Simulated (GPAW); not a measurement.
## 1T-CdBr2 monolayer: dipole along the normal against field, fitted and tested on a withheld row

System: 1T-CdBr2 monolayer, 2 Br and 1 Cd in the cell. Cell as run: a = 4.056, b = 4.056, c = 19.138 Å, angles 90.0, 90.0, 120.0°, 3 atoms. From the study “Screening of a field by 1T-CdBr2 monolayer”.

Method: GPAW, PAW setups; layer in a repeated cell with vacuum, relaxation of atoms and in-plane cell; induced dipole against applied field (GPAW 26.7.0). Settings shared by all rows: cutoff 400 eV. The levels nearest the Fermi level on the mesh lie 3.23 eV apart, so the slab is gapped there: the smearing puts the Fermi level inside the gap, and from either face the ionisation energy is the work function plus 1.9 eV. Both are Kohn-Sham levels on the mesh, and semilocal gaps are too small, so the affinity tends to come out too large and the ionisation energy too small. The layer's cell and atoms come from the relaxation; spin-orbit coupling and temperature are left out.

The table, with one value held back:

| field (V/Å) | dipole along the normal (e·Å) |
| --- | --- |
| -0.2 | -0.0722 |
| -0.1 | -0.0361 |
| -0.05 | -0.0181 |
| 0 | -0.0003 |
| 0.05 | 0.0181 |
| 0.1 | 0.0361 |
| 0.2 | ? |
| 0.3 | 0.1084 |

Q: What dipole along the normal should the row at field = 0.2 V/Å hold? Fit a suitable law to the other rows.

**Law.** In a weak field the induced dipole is proportional to the field, so the points should lie on a straight line whose intercept is the permanent dipole. In symbols, p = c0 + c1 F, with dipole along the normal in e·Å.

**Fit.** Least squares on 7 rows: the means are 0.0142857 for F and 0.00512857 for the value; the sums about the means are Sxx = 0.153571 and Sxy = 0.0554771. So c1 = Sxy/Sxx = 0.361247 and c0 = 0.00512857 − c1 × 0.0142857 = -3.2093e-5.

| field (V/Å) | computed | fit | computed − fit |
| --- | --- | --- | --- |
| -0.2 | -0.0722 | -0.07228 | 0.00008 |
| -0.1 | -0.0361 | -0.03616 | 0.00006 |
| -0.05 | -0.0181 | -0.01809 | -0.00001 |
| 0 | -0.0003 | -0.00003 | -0.00027 |
| 0.05 | 0.0181 | 0.01803 | 0.00007 |
| 0.1 | 0.0361 | 0.03609 | 0.00001 |
| 0.3 | 0.1084 | 0.10834 | 0.00006 |

The slope, 0.361 e Å²/V, is the response of the cell; times 14.40 eV Å it is a polarisability volume α of 5.2 Å³. Over the cell's area of 14.25 Å², 4πα/A = 4.59 Å, which in a slab model is d (1 − 1/ε).

**Prediction.** At field = 0.2 V/Å the law predicts 0.07222 e·Å. The computed value is 0.0722 e·Å, within one unit of its last digit of the prediction. The row lies between fitted rows, so this is an interpolation. The miss is of the size of the rounding of the printed values.

Measured cost of this study's runs, whether or not they are used above (GPAW, whole script, PBE, CdBr2, 3 atoms, k-mesh 9×9, cutoff 400 eV): 8 runs, 7.3 to 18 s each, on 1 thread of AMD EPYC 9B45 (Zen 5), shared host.

[Hosts, paths, dates, database ids (printed as entryN), source tags and the programs' standing remarks are cut or masked in the printed files.]
